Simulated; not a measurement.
# YN (model cell, started as CsCl type): following an unstable mode, part 2 of 3

Which phase does YN (model cell, started as CsCl type) fall into along its unstable mode, and how much energy does it gain?

DFT LDA, scalar-relativistic, plane waves, PAW.

So far, highest frequency on the path or at a solved wavevector (cm⁻¹): step 2 (response at finite wavevector) 552. Also lowest frequency on the path (cm⁻¹): step 2 -271.

The structure was built from a prototype and need not be the compound's stable phase.

## 5. Energy along the mode, all amplitudes (two of the runs are shown above)

An imaginary frequency means negative curvature, so the energy should fall and then rise again as anharmonic terms take over.

This step gave:

```
depth at the lowest point sampled  : 16.27 meV/atom
largest atomic shift at that point : 0.22 Å
```

Energy from the parent against largest atomic shift:

```
largest atomic shift (Å)  energy from the parent (meV/atom)
                   0.000                                  0
                   0.040                              -1.01
                   0.080                              -3.79
                   0.140                              -9.92
                   0.220                              -16.3
                   0.320                              -5.15
                   0.450                               82.0
```

Displacement at unit largest shift by atom:

```
atom   x (Å)   y (Å)   z (Å)   size
  Y1   0.091  -0.091  -0.091  0.158
  N2  -0.577   0.577   0.577  0.999
```

The lowest of the steps tried is at 0.22 Å, 16.3 meV/atom below the parent; the bottom of the well need not coincide with a step.

## 6. Relaxing from the distorted cell

Starting from the lowest point found, all atoms and the cell are let go, so that strain and other modes of the same symmetry can join in.

The input, input.yaml:

```yaml
crystal:
  lattice:
    - [2.9320316301, 0.0, 0.0]
    - [0.0, 2.9320316301, 0.0]
    - [0.0, 0.0, 2.9320316301]
  atoms:
    - { symbol: "Y", position: [0.0068250879, -0.0068250879, -0.0068250879] }
    - { symbol: "N", position: [0.4566795058, 0.5433204942, 0.5433204942] }
kpoints:
  mp_grid: { grid: [12, 12, 12] }
hamiltonian:
  xc: lda
scf:
  occupations: { method: methfessel_paxton, width: 0.15 }
output:
  forces: true
  stress: true
  eigenvalues: true
relax:
  adjacent_minimum: "off"
  f_tol: 0.002
  max_steps: 120
  cell: { stress_tol: 0.03 }
```

Launch:

```
> dft run input.yaml --threads 4 --pin off --max-ram 7168MiB --backend cpu --events-out ev --progress --plain --runs-dir out
```

Numbers of over 12 decimals in the logs are rounded to 6 here.

Log:

```text
[...]
Crystal: 2 atoms, lattice volume = 25.206 Å³
Basis set: ecut = 420 eV, 485 PW (Γ)
Bands: 12, of which v1, the nominal top of the filled ones, is band 8 counted from 1 (7 counted from 0)
Symmetry: 6 space group operations
[...]
k-points: 189 of 1728 (time reversal used)
[...]
SCF iter   1: F=—  HF=-4121.498553 eV  |F-HF|=—  |Δ(HF+E_count)|=         —  Δρ=9.18e-3  dr2=1.06e-2  ethr=1.77e-3  ⟨swp⟩=5.0  Hψ=11683  notcnv=0
[...]
SCF iter   5: F=-4121.495750 eV  HF=-4121.495750 eV  |F-HF|=7.95e-9  |Δ(HF+E_count)|=   4.45e-9  S|Δr|=    0.00e0  Δρ=1.49e-5  dr2=3.02e-8  ethr=6.25e-10  ⟨swp⟩=5.0  Hψ=10511  notcnv=0
SCF 1 converged in 5 iterations: F = -4121.495750 eV  dr2 = 3.02e-8
[...]
relax step   1: F+E_penalty+E_count = -4121.49575009 eV  Δ(F+E_penalty+E_count) = +0.000e0 eV  max|allowed force component| = 2.517e-2 eV/Å  Δτ_max = 0.0000 Å  P = +3.388 GPa  Ω = 25.206 Å³  (5 SCF iters, dr2 threshold 1.00e-7 eV, accepted)
Crystal: 2 atoms, lattice volume = 26.313 Å³
Basis set: ecut = 420 eV, 497 PW (Γ)
[...]
SCF iter   5: F=-4121.515042 eV  HF=-4121.515042 eV  |F-HF|=4.31e-9  |Δ(HF+E_count)|=   2.15e-8  S|Δr|=    0.00e0  Δρ=1.43e-5  dr2=2.29e-8  ethr=1.25e-9  ⟨swp⟩=5.0  Hψ=10654  notcnv=0
SCF 2 converged in 5 iterations: F = -4121.515042 eV  dr2 = 2.29e-8
relax step   2: F+E_penalty+E_count = -4121.51504197 eV  Δ(F+E_penalty+E_count) = -1.929e-2 eV  max|allowed force component| = 1.051e-1 eV/Å  Δτ_max = 0.0260 Å  P = -2.843 GPa  Ω = 26.313 Å³  energy of the carried Pulay correction = -3.103e-3 eV  (5 SCF iters, dr2 threshold 2.00e-7 eV, accepted)
Crystal: 2 atoms, lattice volume = 27.329 Å³
Basis set: ecut = 420 eV, 517 PW (Γ)
[...]
SCF iter   5: F=-4121.567343 eV  HF=-4121.567343 eV  |F-HF|=3.63e-9  |Δ(HF+E_count)|=   1.68e-7  S|Δr|=    0.00e0  Δρ=1.35e-5  dr2=2.15e-8  ethr=1.25e-9  ⟨swp⟩=5.0  Hψ=10464  notcnv=0
SCF 3 converged in 5 iterations: F = -4121.567343 eV  dr2 = 2.15e-8
relax step   3: F+E_penalty+E_count = -4121.56734287 eV  Δ(F+E_penalty+E_count) = -5.230e-2 eV  max|allowed force component| = 1.337e-1 eV/Å  Δτ_max = 0.0435 Å  P = -6.233 GPa  Ω = 27.329 Å³  energy of the carried Pulay correction = -5.838e-3 eV  (5 SCF iters, dr2 threshold 2.00e-7 eV, accepted)
[... from here on, the SCF cycles and remarks between the steps are left out ...]
relax step   4: F+E_penalty+E_count = -4121.66618940 eV  Δ(F+E_penalty+E_count) = -9.885e-2 eV  max|allowed force component| = 8.041e-2 eV/Å  Δτ_max = 0.0411 Å  P = -6.939 GPa  Ω = 27.972 Å³  energy of the carried Pulay correction = -7.515e-3 eV  (5 SCF iters, dr2 threshold 2.00e-7 eV, accepted)
relax step   5: F+E_penalty+E_count = -4121.77545522 eV  Δ(F+E_penalty+E_count) = -1.093e-1 eV  max|allowed force component| = 1.336e-2 eV/Å  Δτ_max = 0.0374 Å  P = -6.802 GPa  Ω = 28.482 Å³  energy of the carried Pulay correction = -8.816e-3 eV  (5 SCF iters, dr2 threshold 2.00e-7 eV, accepted)
relax step   6: F+E_penalty+E_count = -4121.94958629 eV  Δ(F+E_penalty+E_count) = -1.741e-1 eV  max|allowed force component| = 1.878e-1 eV/Å  Δτ_max = 0.0088 Å  P = -1.945 GPa  Ω = 27.830 Å³  energy of the carried Pulay correction = -7.149e-3 eV  (5 SCF iters, dr2 threshold 2.00e-7 eV, accepted)
relax step   7: F+E_penalty+E_count = -4122.09661255 eV  Δ(F+E_penalty+E_count) = -1.470e-1 eV  max|allowed force component| = 2.652e-1 eV/Å  Δτ_max = 0.0462 Å  P = +3.477 GPa  Ω = 26.800 Å³  energy of the carried Pulay correction = -4.429e-3 eV  (5 SCF iters, dr2 threshold 2.00e-7 eV, accepted)
relax step   8: F+E_penalty+E_count = -4122.22940012 eV  Δ(F+E_penalty+E_count) = -1.328e-1 eV  max|allowed force component| = 1.706e-2 eV/Å  Δτ_max = 0.1347 Å  P = +6.409 GPa  Ω = 25.860 Å³  energy of the carried Pulay correction = -1.850e-3 eV  (6 SCF iters, dr2 threshold 2.00e-7 eV, accepted)
relax step   9: F+E_penalty+E_count = -4122.33396262 eV  Δ(F+E_penalty+E_count) = -1.046e-1 eV  max|allowed force component| = 3.882e-2 eV/Å  Δτ_max = 0.0297 Å  P = +4.193 GPa  Ω = 26.120 Å³  energy of the carried Pulay correction = -2.572e-3 eV  (5 SCF iters, dr2 threshold 2.00e-7 eV, accepted)
relax step  10: F+E_penalty+E_count = -4122.41804679 eV  Δ(F+E_penalty+E_count) = -8.408e-2 eV  max|allowed force component| = 6.530e-3 eV/Å  Δτ_max = 0.0364 Å  P = +3.193 GPa  Ω = 26.152 Å³  energy of the carried Pulay correction = -2.661e-3 eV  (5 SCF iters, dr2 threshold 2.00e-7 eV, accepted)
relax step  11: F+E_penalty+E_count = -4122.45076212 eV  Δ(F+E_penalty+E_count) = -3.272e-2 eV  max|allowed force component| = 6.078e-3 eV/Å  Δτ_max = 0.0121 Å  P = -0.920 GPa  Ω = 26.463 Å³  energy of the carried Pulay correction = -3.515e-3 eV  (5 SCF iters, dr2 threshold 2.00e-7 eV, accepted)
relax step  12: F+E_penalty+E_count = -4122.45163997 eV  Δ(F+E_penalty+E_count) = -8.779e-4 eV  max|allowed force component| = 2.590e-3 eV/Å  Δτ_max = 0.0112 Å  P = +0.002 GPa  Ω = 26.345 Å³  energy of the carried Pulay correction = -3.191e-3 eV  (4 SCF iters, dr2 threshold 2.00e-7 eV, accepted)
relax step  13: F+E_penalty+E_count = -4122.45166261 eV  Δ(F+E_penalty+E_count) = -2.263e-5 eV  max|allowed force component| = 1.691e-3 eV/Å  Δτ_max = 0.0023 Å  P = -0.004 GPa  Ω = 26.346 Å³  energy of the carried Pulay correction = -3.193e-3 eV  (4 SCF iters, dr2 threshold 7.76e-9 eV, accepted)
relax step  14: F+E_penalty+E_count = -4122.45166092 eV  Δ(F+E_penalty+E_count) = +1.686e-6 eV  max|allowed force component| = 2.448e-3 eV/Å  Δτ_max = 0.0048 Å  P = +0.015 GPa  Ω = 26.346 Å³  energy of the carried Pulay correction = -3.194e-3 eV  (6 SCF iters, rejected (line search))
relax step  15: F+E_penalty+E_count = -4122.45167102 eV  Δ(F+E_penalty+E_count) = -8.408e-6 eV  max|allowed force component| = 4.991e-4 eV/Å  Δτ_max = 0.0019 Å  P = -0.006 GPa  Ω = 26.346 Å³  energy of the carried Pulay correction = -3.196e-3 eV  (6 SCF iters, accepted)
relax step  16: F+E_penalty+E_count = -4122.45167630 eV  Δ(F+E_penalty+E_count) = -5.279e-6 eV  max|allowed force component| = 2.079e-4 eV/Å  Δτ_max = 0.0008 Å  P = +0.014 GPa  Ω = 26.345 Å³  energy of the carried Pulay correction = -3.191e-3 eV  (6 SCF iters, accepted)
relax step  17: F+E_penalty+E_count = -4122.91631328 eV  Δ(F+E_penalty+E_count) = -4.646e-1 eV  max|allowed force component| = 6.273e-3 eV/Å  Δτ_max = 0.0000 Å  P = +10.823 GPa  Ω = 26.345 Å³  stress off target by 2.98e1 GPa  SCF on the basis re-selected at this cell (its energy is not comparable with the rows above)  (7 SCF iters)
relax step  18: F+E_penalty+E_count = -4123.02827320 eV  Δ(F+E_penalty+E_count) = -1.120e-1 eV  max|allowed force component| = 1.823e-4 eV/Å  Δτ_max = 0.0233 Å  P = +9.355 GPa  Ω = 26.590 Å³  energy of the carried Pulay correction = -7.429e-4 eV  (5 SCF iters, dr2 threshold 2.00e-7 eV, accepted)
relax step  19: F+E_penalty+E_count = -4123.12511365 eV  Δ(F+E_penalty+E_count) = -9.684e-2 eV  max|allowed force component| = 2.781e-3 eV/Å  Δτ_max = 0.0010 Å  P = +0.522 GPa  Ω = 27.796 Å³  energy of the carried Pulay correction = -4.010e-3 eV  (5 SCF iters, dr2 threshold 2.00e-7 eV, accepted)
relax step  20: F+E_penalty+E_count = -4123.20633619 eV  Δ(F+E_penalty+E_count) = -8.122e-2 eV  max|allowed force component| = 4.204e-3 eV/Å  Δτ_max = 0.0029 Å  P = +1.200 GPa  Ω = 27.733 Å³  energy of the carried Pulay correction = -3.960e-3 eV  (4 SCF iters, dr2 threshold 2.00e-7 eV, accepted)
relax step  21: F+E_penalty+E_count = -4123.22547235 eV  Δ(F+E_penalty+E_count) = -1.914e-2 eV  max|allowed force component| = 3.606e-5 eV/Å  Δτ_max = 0.0025 Å  P = -0.026 GPa  Ω = 27.902 Å³  energy of the carried Pulay correction = -4.478e-3 eV  (4 SCF iters, dr2 threshold 2.00e-7 eV, accepted)
relax step  22: F+E_penalty+E_count = -4123.22553113 eV  Δ(F+E_penalty+E_count) = -5.878e-5 eV  max|allowed force component| = 8.276e-5 eV/Å  Δτ_max = 0.0001 Å  P = -0.005 GPa  Ω = 27.897 Å³  energy of the carried Pulay correction = -4.472e-3 eV  (3 SCF iters, dr2 threshold 2.00e-7 eV, accepted)
relax step  23: F+E_penalty+E_count = -4123.24211698 eV  Δ(F+E_penalty+E_count) = -1.659e-2 eV  max|allowed force component| = 9.574e-5 eV/Å  Δτ_max = 0.0000 Å  P = +0.625 GPa  Ω = 27.897 Å³  stress off target by 1.63e0 GPa  SCF on the basis re-selected at this cell (its energy is not comparable with the rows above)  (6 SCF iters)
relax step  24: F+E_penalty+E_count = -4123.24257315 eV  Δ(F+E_penalty+E_count) = -4.562e-4 eV  max|allowed force component| = 6.662e-5 eV/Å  Δτ_max = 0.0001 Å  P = +0.034 GPa  Ω = 27.987 Å³  energy of the carried Pulay correction = -2.308e-4 eV  (4 SCF iters, dr2 threshold 2.00e-7 eV, accepted)
relax step  25: F+E_penalty+E_count = -4123.24256240 eV  Δ(F+E_penalty+E_count) = +1.075e-5 eV  max|allowed force component| = 1.187e-5 eV/Å  Δτ_max = 0.0000 Å  P = +0.002 GPa  Ω = 27.992 Å³  energy of the carried Pulay correction = -2.436e-4 eV  (2 SCF iters, dr2 threshold 1.97e-8 eV, accepted)
[...]
SCF iter   4: F=-4123.242833 eV  HF=-4123.242833 eV  |F-HF|=9.09e-13  |Δ(HF+E_count)|=  4.37e-11  S|Δr|=    0.00e0  Δρ=9.45e-8  dr2=8.87e-13  ethr=1.00e-12  ⟨swp⟩=5.0  Hψ=8383  notcnv=0
SCF 26 converged in 4 iterations: F = -4123.242833 eV  dr2 = 8.87e-13
relax step  26: F+E_penalty+E_count = -4123.24283263 eV  Δ(F+E_penalty+E_count) = -2.702e-4 eV  max|allowed force component| = 2.563e-5 eV/Å  Δτ_max = 0.0000 Å  P = +0.004 GPa  Ω = 27.992 Å³  stress off target by 2.49e-2 GPa  SCF on the basis re-selected at this cell (its energy is not comparable with the rows above)  (4 SCF iters)
[...]
SCF converged after 4 iterations
[...]
Free energy (F): -4123.242833 eV
[...]
Internal energy: -4123.242993 eV  (E = F + TS)
E sigma→0 (E₀):  -4123.242873 eV
Entropy (-TS):   0.000160 eV (0.080 meV/atom)
Fermi energy:    12.236584 eV
[...]
--- Forces (eV/Å), atoms counted from 1 ---
  atom   1  Y     -0.00002562     0.00002562     0.00002562
  atom   2  N      0.00002564    -0.00002564    -0.00002564
  max |Σ_I F_I| component: 2.51e-8 eV/Å
--- Stress (GPa, compression-positive) ---
        0.004079      -0.010410      -0.010410
       -0.010410       0.004079       0.010410
       -0.010410       0.010410       0.004079
  P = ⅓ Tr σ = 0.0041 GPa (0.041 kbar)
--- Band table (eV; the first three rows and the last of 189) ---
  k-point 0: bands = [... 4 lower, -0.5507, 12.2385, 12.2385, 12.2390, 15.3663, 15.3663, 15.3679, 16.7863]
  k-point 1: bands = [... 4 lower, -0.4093, 11.7769, 11.9758, 11.9764, 15.4337, 15.5500, 15.5514, 17.1902]
  k-point 2: bands = [... 4 lower, -0.0345, 10.7900, 11.3945, 11.3952, 15.5950, 16.0476, 16.0490, 18.1318]
  k-point 188: bands = [... 4 lower, 1.4531, 7.9989, 9.8526, 9.8526, 18.1096, 18.8317, 18.8317, 19.1844]
--- Relaxed structure (23 steps of the walk, 22 accepted, 3 SCFs on fresh bases) ---
  F+E_penalty+E_count = -4123.24283263 eV   max|allowed force component| = 2.563e-5 eV/Å   (the final SCF, on the basis selected at the relaxed cell)
  cell:  # Å, volume = 27.9922 Å³
    - [3.213160, -0.803144, -0.803144]
    - [-0.803144, 3.213160, 0.803144]
    - [-0.803144, 0.803144, 3.213160]
  atoms:
    - { symbol: Y, position: [-0.018246, 0.018246, 0.018246] }
    - { symbol: N, position: [0.481750, 0.518250, 0.518250] }
```

Wall time 37 s (4 threads of Intel Xeon Platinum 8259CL at 2.50GHz (Skylake/Cascade Lake), shared host); peak memory 0.48 GiB.

The steps of the relaxation (22 of 26):

```
step  energy less that of the first step (eV)  largest force component (eV/Å)  pressure (GPa)  volume (Å³)
   1                                   0.0000                          0.0252            3.39        25.21
   2                                  -0.0193                          0.1051           -2.84        26.31
   3                                  -0.0716                          0.1337           -6.23        27.33
   5                                  -0.2797                          0.0134           -6.80        28.48
   6                                  -0.4538                          0.1878           -1.95        27.83
   7                                  -0.6009                          0.2652            3.48        26.80
   8                                  -0.7337                          0.0171            6.41        25.86
   9                                  -0.8382                          0.0388            4.19        26.12
  11                                  -0.9550                          0.0061           -0.92        26.46
  12                                  -0.9559                          0.0026            0.00        26.34
  13                                  -0.9559                          0.0017            0.00        26.35
  14                                  -0.9559                          0.0024            0.01        26.35
  15                                  -0.9559                          0.0005           -0.01        26.35
  16                                  -0.9559                          0.0002            0.01        26.34
  18                                  -1.5325                          0.0002            9.36        26.59
  19                                  -1.6294                          0.0028            0.52        27.80
  20                                  -1.7106                          0.0042            1.20        27.73
  21                                  -1.7297                          0.0000           -0.03        27.90
  22                                  -1.7298                          0.0001            0.00        27.90
  24                                  -1.7468                          0.0001            0.03        27.99
  25                                  -1.7468                          0.0000            0.00        27.99
 26*                                  -1.7471                          0.0000            0.00        27.99
```

Relaxation steps marked * repeat the geometry before them on a plane-wave basis chosen anew for their cell, so energy and pressure can jump there. Other such steps can lie between the rows shown. Relaxation step 14 was tried and not accepted.

Forces are held to the 6 operations that the run works with; a distortion that breaks them can't arise in this run.

```
     cell as run  before   after   change
           a (Å)   2.932   3.408  +16.2 %
           b (Å)   2.932   3.408  +16.2 %
           c (Å)   2.932   3.408  +16.2 %
           α (°)   90.00   60.01  -33.3 %
           β (°)   90.00  119.99  +33.3 %
           γ (°)   90.00  119.99  +33.3 %
volume (Å³/atom)   12.60   14.00  +11.1 %
```

The atoms that moved most (Å, as changes of fractional coordinates times the final cell):

```
atom      dx      dy      dz  length
  Y1  -0.121   0.121   0.121   0.209
  N2   0.121  -0.121  -0.121   0.209
```

Final coordinates:

```xyz
2
Lattice="3.2132 -0.8031 -0.8031 -0.8031 3.2132 0.8031 -0.8031 0.8031 3.2132" Properties=species:S:1:pos:R:3 pbc="T T T"
Y    -0.0879    0.0879    0.0879
N     0.7155    1.6945    1.6945
```

This step gave:

```
pressure          : 0.004079 GPa
volume per atom   : 14.00 Å³
gap on the k-mesh : 0 eV
```

The distorted start has space group R3m; the relaxation ends in Fm-3m.

(Part 2 of 3 ends here.)

[Logs are printed without paths, hosts, clocks, repeated set-up lines and the standing remarks that a program may print on its own settings, such as how far it seeks lower states.]

[Hosts, paths, dates, database ids (printed as entryN), source tags and the programs' standing remarks are cut or masked in the printed files.]
